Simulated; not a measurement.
# Calculated records

```cif
data_cuos
_symmetry_space_group_name_H-M 'P 1'
_symmetry_Int_Tables_number 1
_cell_length_a 2.6824
_cell_length_b 2.6824
_cell_length_c 37.0736
_cell_angle_alpha 90.000
_cell_angle_beta 90.000
_cell_angle_gamma 120.000
_cell_volume 231.02
loop_
_atom_site_label
_atom_site_type_symbol
_atom_site_fract_x
_atom_site_fract_y
_atom_site_fract_z
_atom_site_occupancy
Cu1 Cu 0.00000 0.00000 0.14986 1
Os2 Os 0.33333 0.66667 0.20926 1
Os3 Os 0.66667 0.33333 0.26647 1
Cu4 Cu 0.00000 0.00000 0.32587 1
_calc_subject 'Cu-Os-Os-Cu stack of (111) layers: electron–phonon coupling and resistivity'
_calc_method 'DFT PBE, scalar-relativistic, plane waves, PAW; PAW set soft_1'
_calc_program 'unnamed code'
_calc_settings_of_one_run 'cutoff 420 eV, 12×12×1 k-mesh, Methfessel-Paxton occupations, smearing width 0.2 eV, 24×24×1 scattering mesh, 3×3×1 q-mesh, PAW set soft 1'
_calc_cost '10 runs, 40 min in all on 4 threads of Arm Neoverse V1, shared host (the runs of this entry)'
_calc_notes 'Values taken over the cell’s volume include its vacuum. The program’s warnings: symmetry narrowed by fft grid. No spin–orbit coupling, which matters for Os. The structure is a hand-built model. In the run quoted no mode is imaginary at the wavevectors of the 3×3×1 mesh; wavevectors off that mesh are interpolated. Only scattering by harmonic phonons counts; impurities, grain boundaries and thermal expansion are left out. The structure was built by hand as an ordered model, and its stability against other phases was not tested.'
_calc_run 'PBE, q 3×3×1, k 12×12×1, scattering 24×24×1'
_calc_coupling_constant_lambda '0.613'
_calc_log_mean_phonon_energy_omega_log '14.4 meV'
_calc_states_at_the_fermi_level '1.69 states/eV/spin/cell'
_calc_sheet_resistance_at_300_k '132 Ω per square'
_calc_change_between_its_two_finest_scattering_meshes 'λ 14 %'
_calc_time_of_that_run '13 min'
```

[Logs are printed without paths, hosts, clocks, repeated set-up lines and the standing remarks that a program may print on its own settings, such as how far it seeks lower states.]

[Hosts, paths, dates, database ids (printed as entryN), source tags and the programs' standing remarks are cut or masked in the printed files.]
